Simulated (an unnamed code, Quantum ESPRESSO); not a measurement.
# Band offsets of the CdS/InP(110) superlattice, 5 + 5 layers, a = 5.831 Å, part 3 of 7

How do the band edges meet in the CdS/InP(110) superlattice, 5 + 5 layers, a = 5.831 Å?

Quantum ESPRESSO 7.5; plane-wave DFT, LDA, GBRV ultrasoft pseudopotentials; cross-check by the unnamed code with PAW datasets.

So far. Step 3 (Ground state of bulk CdS): The run needed 8 iterations to bring the estimated error under 1e-07 Ry.

## 7. Self-consistent run of bulk InP

System of this step: InP, zinc blende at a = 5.831 Å. It takes space group F-43m (No. 216, cubic). The conventional cell has a = 5.831 Å, b = 5.831 Å, c = 5.831 Å, α = 90.00°, β = 90.00°, γ = 90.00°. Nearest to In lie 4 P at 2.52 Å. Nearest to P lie 4 In at 2.52 Å. Farther neighbours are not listed.

The input, b.in:

```
&control
  prefix = 'b'
  outdir = './out'
  pseudo_dir = './pseudo'
  calculation = 'scf'
  tprnfor = .true.
/
&system
  ibrav = 0
  nat = 4
  ntyp = 2
  ecutwfc = 40
  ecutrho = 200
  occupations = 'smearing'
  smearing = 'fd'
  degauss = 0.002
/
&electrons
  conv_thr = 1e-07
  mixing_beta = 0.5
  electron_maxstep = 120
/
ATOMIC_SPECIES
  In  114.8180  in_lda_v1.4.uspp.F.UPF
  P   30.9738  p_lda_v1.5.uspp.F.UPF
CELL_PARAMETERS angstrom
  5.83100000000000 0.00000000000000 0.00000000000000
  0.00000000000000 4.12313964109876 0.00000000000000
  0.00000000000000 0.00000000000000 4.12313964109876
ATOMIC_POSITIONS crystal
  In  0.000000000000 0.000000000000 0.000000000000
  P   0.250000000000 0.500000000000 0.000000000000
  In  0.500000000000 0.500000000000 0.500000000000
  P   0.750000000000 0.000000000000 0.500000000000
K_POINTS automatic
  6 8 8 0 0 0
```

Run with:

```bash
OMP_NUM_THREADS=1 mpirun -n 4 pw.x -nk 4 -in b.in > b.out
```

Output:

```text
[banner, memory and clock lines left out]
Program PWSCF v.7.5 starts

          URL

     Found identity + ( -0.5000 -0.5000 -0.5000) symmetry
     This is a supercell, fractional translations are disabled
     Message from routine setup:
     using ibrav=0 with symmetry is DISCOURAGED, use correct ibrav instead

     G-vector sticks info

     bravais-lattice index     =            0
     lattice parameter (alat)  =      11.0190  a.u.
     unit-cell volume          =     668.9532 (a.u.)^3
     number of atoms/cell      =            4
     number of atomic types    =            2
     number of electrons       =        36.00
     number of Kohn-Sham states=           22
     kinetic-energy cutoff     =      40.0000  Ry
     charge density cutoff     =     200.0000  Ry
     scf convergence threshold =      1.0E-07
     mixing beta               =       0.5000
     number of iterations used =            8  plain     mixing
     Exchange-correlation=  SLA  PZ   NOGX NOGC
                           (   1   1   0   0   0   0   0)

     celldm(1)=  11.018993  celldm(2)=   0.000000  celldm(3)=   0.000000
     celldm(4)=   0.000000  celldm(5)=   0.000000  celldm(6)=   0.000000

     crystal axes: (cart. coord. in units of alat)
               a(1) = (   1.000000   0.000000   0.000000 )
               a(2) = (   0.000000   0.707107   0.000000 )
               a(3) = (   0.000000   0.000000   0.707107 )

     reciprocal axes: (cart. coord. in units 2 pi/alat)
               b(1) = (  1.000000  0.000000  0.000000 )
               b(2) = (  0.000000  1.414214  0.000000 )
               b(3) = (  0.000000  0.000000  1.414214 )

     PseudoPot. # 1 for In read from file:
     ./pseudo/in_lda_v1.4.uspp.F.UPF
     Pseudo is Ultrasoft + core correction, Zval = 13.0
     Generated by new atomic code, or converted to UPF format
     Using radial grid of  889 points,  6 beta functions with:
                l(1) =   0
                l(2) =   0
                l(3) =   1
                l(4) =   1
                l(5) =   2
                l(6) =   2
     Q(r) pseudized with  6 coefficients,  rinner =    1.400   1.400   1.400
                                                       1.400   1.400

     PseudoPot. # 2 for P  read from file:
     ./pseudo/p_lda_v1.5.uspp.F.UPF
     Pseudo is Ultrasoft + core correction, Zval =  5.0
     Generated by new atomic code, or converted to UPF format
     Using radial grid of  903 points,  6 beta functions with:
                l(1) =   0
                l(2) =   0
                l(3) =   1
                l(4) =   1
                l(5) =   2
                l(6) =   2
     Q(r) pseudized with  8 coefficients,  rinner =    1.300   1.300   1.300
                                                       1.300   1.300

     atomic species   valence    mass     pseudopotential
     In               13.00   114.81800     In( 1.00)
     P                 5.00    30.97380     P ( 1.00)

      8 Sym. Ops. (no inversion) found

   Cartesian axes

     site n.     atom                  positions (alat units)
         1        In     tau(   1) = (   0.0000000   0.0000000   0.0000000  )
         2        P      tau(   2) = (   0.2500000   0.3535534   0.0000000  )
         3        In     tau(   3) = (   0.5000000   0.3535534   0.3535534  )
         4        P      tau(   4) = (   0.7500000   0.0000000   0.3535534  )

     number of k points=    60  Fermi-Dirac smearing, width (Ry)=  0.0020
                       cart. coord. in units 2pi/alat
        k(    1) = (   0.0000000   0.0000000   0.0000000), wk =   0.0052083
        k(    2) = (   0.0000000   0.0000000   0.1767767), wk =   0.0208333
        k(    3) = (   0.0000000   0.0000000   0.3535534), wk =   0.0208333
        k(    4) = (   0.0000000   0.0000000   0.5303301), wk =   0.0208333
        k(    5) = (   0.0000000   0.0000000  -0.7071068), wk =   0.0104167
        k(    6) = (   0.0000000   0.1767767   0.1767767), wk =   0.0208333
        k(    7) = (   0.0000000   0.1767767   0.3535534), wk =   0.0416667
        k(    8) = (   0.0000000   0.1767767   0.5303301), wk =   0.0416667
        k(    9) = (   0.0000000   0.1767767  -0.7071068), wk =   0.0208333
        k(   10) = (   0.0000000   0.3535534   0.3535534), wk =   0.0208333
        k(   11) = (   0.0000000   0.3535534   0.5303301), wk =   0.0416667
        k(   12) = (   0.0000000   0.3535534  -0.7071068), wk =   0.0208333
        k(   13) = (   0.0000000   0.5303301   0.5303301), wk =   0.0208333
        k(   14) = (   0.0000000   0.5303301  -0.7071068), wk =   0.0208333
        k(   15) = (   0.0000000  -0.7071068  -0.7071068), wk =   0.0052083
        k(   16) = (   0.1666667   0.0000000   0.0000000), wk =   0.0104167
        k(   17) = (   0.1666667   0.0000000   0.1767767), wk =   0.0416667
        k(   18) = (   0.1666667   0.0000000   0.3535534), wk =   0.0416667
        k(   19) = (   0.1666667   0.0000000   0.5303301), wk =   0.0416667
        k(   20) = (   0.1666667   0.0000000  -0.7071068), wk =   0.0208333
        k(   21) = (   0.1666667   0.1767767   0.1767767), wk =   0.0416667
        k(   22) = (   0.1666667   0.1767767   0.3535534), wk =   0.0833333
        k(   23) = (   0.1666667   0.1767767   0.5303301), wk =   0.0833333
        k(   24) = (   0.1666667   0.1767767  -0.7071068), wk =   0.0416667
        k(   25) = (   0.1666667   0.3535534   0.3535534), wk =   0.0416667
        k(   26) = (   0.1666667   0.3535534   0.5303301), wk =   0.0833333
        k(   27) = (   0.1666667   0.3535534  -0.7071068), wk =   0.0416667
        k(   28) = (   0.1666667   0.5303301   0.5303301), wk =   0.0416667
        k(   29) = (   0.1666667   0.5303301  -0.7071068), wk =   0.0416667
        k(   30) = (   0.1666667  -0.7071068  -0.7071068), wk =   0.0104167
        k(   31) = (   0.3333333   0.0000000   0.0000000), wk =   0.0104167
        k(   32) = (   0.3333333   0.0000000   0.1767767), wk =   0.0416667
        k(   33) = (   0.3333333   0.0000000   0.3535534), wk =   0.0416667
        k(   34) = (   0.3333333   0.0000000   0.5303301), wk =   0.0416667
        k(   35) = (   0.3333333   0.0000000  -0.7071068), wk =   0.0208333
        k(   36) = (   0.3333333   0.1767767   0.1767767), wk =   0.0416667
        k(   37) = (   0.3333333   0.1767767   0.3535534), wk =   0.0833333
        k(   38) = (   0.3333333   0.1767767   0.5303301), wk =   0.0833333
        k(   39) = (   0.3333333   0.1767767  -0.7071068), wk =   0.0416667
        k(   40) = (   0.3333333   0.3535534   0.3535534), wk =   0.0416667
        k(   41) = (   0.3333333   0.3535534   0.5303301), wk =   0.0833333
[...]
5.8958   5.8958   8.7580   8.7581  11.4658  11.4658

          k = 0.3333 0.1768 0.1768 (  2853 PWs)   bands (ev):

    -7.4061  -7.3276  -7.2352  -7.2288  -7.1943  -7.1808  -7.1262  -7.1040
    -7.0892  -7.0735  -4.0899  -3.0288   2.0663   3.8307   4.3857   5.0525
     5.4647   6.4993   9.4078   9.8116  10.2401  10.7993

          k = 0.3333 0.1768 0.3536 (  2848 PWs)   bands (ev):

    -7.3997  -7.3481  -7.2271  -7.2230  -7.2060  -7.1861  -7.1127  -7.1010
    -7.0880  -7.0797  -3.7710  -2.8424   1.6503   2.9278   4.1419   5.2296
     5.2839   6.3330   9.2516  10.0865  11.0012  11.4231

          k = 0.3333 0.1768 0.5303 (  2860 PWs)   bands (ev):

    -7.3978  -7.3752  -7.2192  -7.2130  -7.2110  -7.1956  -7.0996  -7.0985
    -7.0841  -7.0819  -3.3155  -2.7163   1.1896   1.9118   4.3998   5.3521
     5.4559   5.8238   9.1049   9.6768  11.0534  11.2389

          k = 0.3333 0.1768-0.7071 (  2872 PWs)   bands (ev):

    -7.3929  -7.3928  -7.2137  -7.2134  -7.2049  -7.2047  -7.0974  -7.0972
    -7.0805  -7.0803  -2.8836  -2.8836   1.2408   1.2409   4.9589   4.9590
     5.5938   5.5939   9.2300   9.2300  11.1776  11.1777

          k = 0.3333 0.3536 0.3536 (  2843 PWs)   bands (ev):

    -7.4013  -7.3695  -7.2160  -7.2079  -7.2059  -7.1820  -7.1087  -7.1070
    -7.0878  -7.0836  -3.4656  -2.6525   1.5335   2.6106   3.6181   4.5347
     5.2776   5.9255  10.0077  10.0154  10.9209  11.7488

          k = 0.3333 0.3536 0.5303 (  2867 PWs)   bands (ev):

    -7.4077  -7.3940  -7.2069  -7.2007  -7.1915  -7.1821  -7.1136  -7.1080
    -7.0852  -7.0786  -3.0328  -2.5071   1.2542   1.8880   3.6595   4.3755
     5.2880   5.3610   9.5077   9.9175  10.9481  11.7415

          k = 0.3333 0.3536-0.7071 (  2866 PWs)   bands (ev):

    -7.4080  -7.4079  -7.2007  -7.2006  -7.1841  -7.1838  -7.1129  -7.1127
    -7.0781  -7.0779  -2.6358  -2.6358   1.3091   1.3092   4.0922   4.0923
     5.1883   5.1883   9.5052   9.5052  11.3558  11.3559

          k = 0.3333 0.5303 0.5303 (  2874 PWs)   bands (ev):

    -7.4207  -7.4146  -7.1950  -7.1904  -7.1709  -7.1680  -7.1236  -7.1199
    -7.0805  -7.0759  -2.6454  -2.3029   1.1817   1.5800   3.4117   3.9687
     4.7557   4.9751   9.3574  10.2791  10.5579  11.6539

          k = 0.3333 0.5303-0.7071 (  2860 PWs)   bands (ev):

    -7.4250  -7.4250  -7.1884  -7.1883  -7.1632  -7.1629  -7.1254  -7.1252
    -7.0757  -7.0754  -2.3309  -2.3309   1.2125   1.2127   3.7207   3.7207
     4.6050   4.6050   9.6999   9.6999  11.0200  11.0201

          k = 0.3333-0.7071-0.7071 (  2860 PWs)   bands (ev):

    -7.4322  -7.4322  -7.1830  -7.1830  -7.1571  -7.1569  -7.1283  -7.1283
    -7.0742  -7.0739  -2.1780  -2.1780   1.0846   1.0848   4.0065   4.0065
     4.0117   4.0117  10.0718  10.0718  10.4441  10.4441

          k =-0.5000 0.0000 0.0000 (  2854 PWs)   bands (ev):

    -7.3702  -7.3698  -7.2054  -7.2054  -7.2051  -7.2051  -7.1233  -7.1229
    -7.0784  -7.0780  -3.8151  -3.8150   3.4939   3.4939   5.4525   5.4525
     5.4526   5.4526   9.2303   9.2304   9.9390   9.9391

          k =-0.5000 0.0000 0.1768 (  2854 PWs)   bands (ev):

    -7.3687  -7.3683  -7.2112  -7.2108  -7.2073  -7.2069  -7.1184  -7.1180
    -7.0792  -7.0788  -3.7138  -3.7138   3.1221   3.1221   5.3566   5.3567
     5.5125   5.5126   9.5363   9.5364  10.2305  10.2306

          k =-0.5000 0.0000 0.3536 (  2848 PWs)   bands (ev):

    -7.3718  -7.3715  -7.2188  -7.2186  -7.2117  -7.2114  -7.1053  -7.1049
    -7.0808  -7.0804  -3.4401  -3.4400   2.2261   2.2262   5.4397   5.4397
     5.6663   5.6663   9.2511   9.2512  11.0814  11.0814

          k =-0.5000 0.0000 0.5303 (  2852 PWs)   bands (ev):

    -7.3829  -7.3828  -7.2194  -7.2192  -7.2164  -7.2161  -7.0901  -7.0897
    -7.0824  -7.0820  -3.1044  -3.1044   1.3618   1.3619   5.7272   5.7272
     5.8351   5.8351   8.6027   8.6027  11.4498  11.4499

          k =-0.5000 0.0000-0.7071 (  2916 PWs)   bands (ev):

    -7.3896  -7.3895  -7.2187  -7.2187  -7.2185  -7.2184  -7.0836  -7.0834
    -7.0832  -7.0831  -2.9362  -2.9361   0.9982   0.9982   5.9102   5.9102
     5.9104   5.9105   8.2618   8.2619  11.6306  11.6307

          k =-0.5000 0.1768 0.1768 (  2842 PWs)   bands (ev):

    -7.3680  -7.3677  -7.2145  -7.2143  -7.2076  -7.2074  -7.1145  -7.1141
    -7.0810  -7.0806  -3.6139  -3.6138   2.9197   2.9197   4.8495   4.8495
     5.8079   5.8079  10.0339  10.0340  10.2961  10.2962

          k =-0.5000 0.1768 0.3536 (  2860 PWs)   bands (ev):

    -7.3734  -7.3732  -7.2169  -7.2166  -7.2098  -7.2095  -7.1036  -7.1033
    -7.0849  -7.0846  -3.3436  -3.3435   2.2175   2.2176   4.6733   4.6733
     5.9398   5.9398   9.6516   9.6517  11.2389  11.2389

          k =-0.5000 0.1768 0.5303 (  2858 PWs)   bands (ev):

    -7.3858  -7.3857  -7.2151  -7.2149  -7.2109  -7.2109  -7.0905  -7.0902
    -7.0875  -7.0872  -3.0121  -3.0121   1.4129   1.4130   4.9223   4.9224
     5.8812   5.8812   9.1642   9.1642  11.3869  11.3870

          k =-0.5000 0.1768-0.7071 (  2868 PWs)   bands (ev):

    -7.3925  -7.3924  -7.2157  -7.2155  -7.2096  -7.2094  -7.0893  -7.0890
    -7.0836  -7.0832  -2.8460  -2.8459   1.0620   1.0621   5.1643   5.1644
     5.7315   5.7315   8.9887   8.9888  11.2726  11.2726

          k =-0.5000 0.3536 0.3536 (  2856 PWs)   bands (ev):

    -7.3823  -7.3821  -7.2114  -7.2112  -7.2026  -7.2026  -7.0992  -7.0988
    -7.0923  -7.0920  -3.0825  -3.0824   2.0131   2.0132   3.9730   3.9730
     5.8530   5.8530   9.8096   9.8096  11.8464  11.8464

          k =-0.5000 0.3536 0.5303 (  2872 PWs)   bands (ev):

    -7.3963  -7.3962  -7.2090  -7.2089  -7.1916  -7.1913  -7.1017  -7.1013
    -7.0883  -7.0880  -2.7623  -2.7622   1.4837   1.4838   3.9477   3.9478
     5.4888   5.4888   9.8445   9.8445  11.3713  11.3713

          k =-0.5000 0.3536-0.7071 (  2880 PWs)   bands (ev):

    -7.4030  -7.4029  -7.2085  -7.2084  -7.1868  -7.1865  -7.1040  -7.1036
    -7.0840  -7.0836  -2.6020  -2.6020   1.1920   1.1921   4.1153   4.1153
     5.2182   5.2182   9.9918   9.9918  10.9613  10.9613

          k =-0.5000 0.5303 0.5303 (  2874 PWs)   bands (ev):

    -7.4099  -7.4099  -7.2028  -7.2028  -7.1717  -7.1714  -7.1128  -7.1124
    -7.0853  -7.0850  -2.4563  -2.4563   1.3571   1.3573   3.5480   3.5480
     4.8876   4.8877  10.2881  10.2881  11.6145  11.6146

          k =-0.5000 0.5303-0.7071 (  2836 PWs)   bands (ev):

    -7.4160  -7.4160  -7.2000  -7.2000  -7.1644  -7.1641  -7.1161  -7.1159
    -7.0827  -7.0823  -2.3037  -2.3037   1.2028   1.2029   3.6190   3.6190
     4.5113   4.5113  10.6832  10.6832  11.1873  11.1874

          k =-0.5000-0.7071-0.7071 (  2848 PWs)   bands (ev):

    -7.4222  -7.4222  -7.1963  -7.1963  -7.1573  -7.1571  -7.1199  -7.1197
    -7.0814  -7.0810  -2.1552  -2.1552   1.1254   1.1256   3.8567   3.8567
     3.8742   3.8742  11.1127  11.1128  11.2379  11.2379

     the Fermi energy is     7.2192 ev

!    total energy              =    -297.40731405 Ry
     estimated scf accuracy    <       0.00000002 Ry
     smearing contrib. (-TS)   =      -0.00000002 Ry
     internal energy E=F+TS    =    -297.40731402 Ry

     The total energy is F=E-TS. E is the sum of the following terms:
     one-electron contribution =    -110.23473166 Ry
     hartree contribution      =      79.50541256 Ry
     xc contribution           =     -86.31397878 Ry
     ewald contribution        =    -180.36401615 Ry

     convergence has been achieved in   8 iterations

     Forces acting on atoms (cartesian axes, Ry/au):

     atom    1 type  1   force =     0.00000000    0.00000000    0.00000000
     atom    2 type  2   force =     0.00000042    0.00000000    0.00000000
     atom    3 type  1   force =     0.00000000    0.00000000    0.00000000
     atom    4 type  2   force =    -0.00000042    0.00000000    0.00000000

     Total force =     0.000001     Total SCF correction =     0.000089
     SCF correction compared to forces is large: reduce conv_thr to get better values

     XML data file, charge density, pseudopotentials, collected wavefunctions

```

Numbers from this step:

```
free energy  : -4046.4326 eV
Fermi energy : 7.219 eV
```

(Continued in part 4 of 7.)

[Logs are printed without paths, hosts, clocks, repeated set-up lines and the standing remarks that a program may print on its own settings, such as how far it seeks lower states.]

[Hosts, paths, dates, database ids (printed as entryN), source tags and the programs' standing remarks are cut or masked in the printed files.]

[Maps of the electrostatic potential energy from the unnamed code leave out the sawtooth potential of an applied field or a dipole correction, so their vacuum need not be flat; planar profiles and work functions include it.]
